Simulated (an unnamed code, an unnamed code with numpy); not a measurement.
```xyz
16
Lattice="-3.125 3.125 4.412 3.125 -3.125 4.412 3.125 3.125 -4.412" Properties=species:S:1:pos:R:3 pbc="T T T" subject="Al5Ga3N8 (alloy, x = 0.375, one random ordering in a cell of 16 atoms, cell built by hand): band edges, effective masses and transport" method="DFT r2SCAN, scalar-relativistic, plane waves, PAW; PAW set soft_1" program="unnamed code and the unnamed code with numpy post-processing" settings_of_one_run="cutoff 600 eV, 4×4×4 k-mesh, fixed occupations, PAW set soft 1" cost="6 runs, 9.2 min in all on 4 threads of Intel Xeon at 2.50GHz (Skylake/Cascade Lake), shared host (the runs of this entry)" notes="The structure was built from a prototype and need not be the compound’s stable phase. Semilocal functionals usually give gaps that are too small, and light masses that are too light along with them. Spin–orbit coupling is left out, which can shift and split bands of the heavier elements." gap="3.661 eV, direct" valence_band_maximum="Γ" conduction_band_minimum="Γ" electron_masses_m="0.261, 0.261, 0.348" hole_masses_along_100_from_the_top_branch_down_m="11.5, 0.229" hole_masses_along_001_from_the_top_branch_down_m="1.23, 1.23" seebeck_coefficient_at_300_k_p_type_1e19_cm_minus3_x_y_z="471, 471, 474 µV/K"
Al    1.564    1.564    0.000
Al    1.561   -1.561    4.412
Al    3.125    0.000    2.206
Ga    0.000    0.000    2.207
Ga    0.000    0.000    6.617
Ga    0.000    3.125    2.206
Al   -1.561    1.561    4.412
Al    1.561    1.561    4.412
N     3.125    1.529    1.078
N     0.000    1.563    1.055
N     1.529    3.125   -1.078
N     1.596    0.000    3.333
N    -1.562    3.125    3.357
N     1.562    3.125    3.357
N     0.000    1.596    5.490
N     0.000    4.687    1.055
```

[Launcher and loader lines and one remark on files are left out of these logs.]

[Logs are printed without paths, hosts, clocks, repeated set-up lines and the standing remarks that a program may print on its own settings, such as how far it seeks lower states.]

[Hosts, paths, dates, database ids (printed as entryN), source tags and the programs' standing remarks are cut or masked in the printed files.]
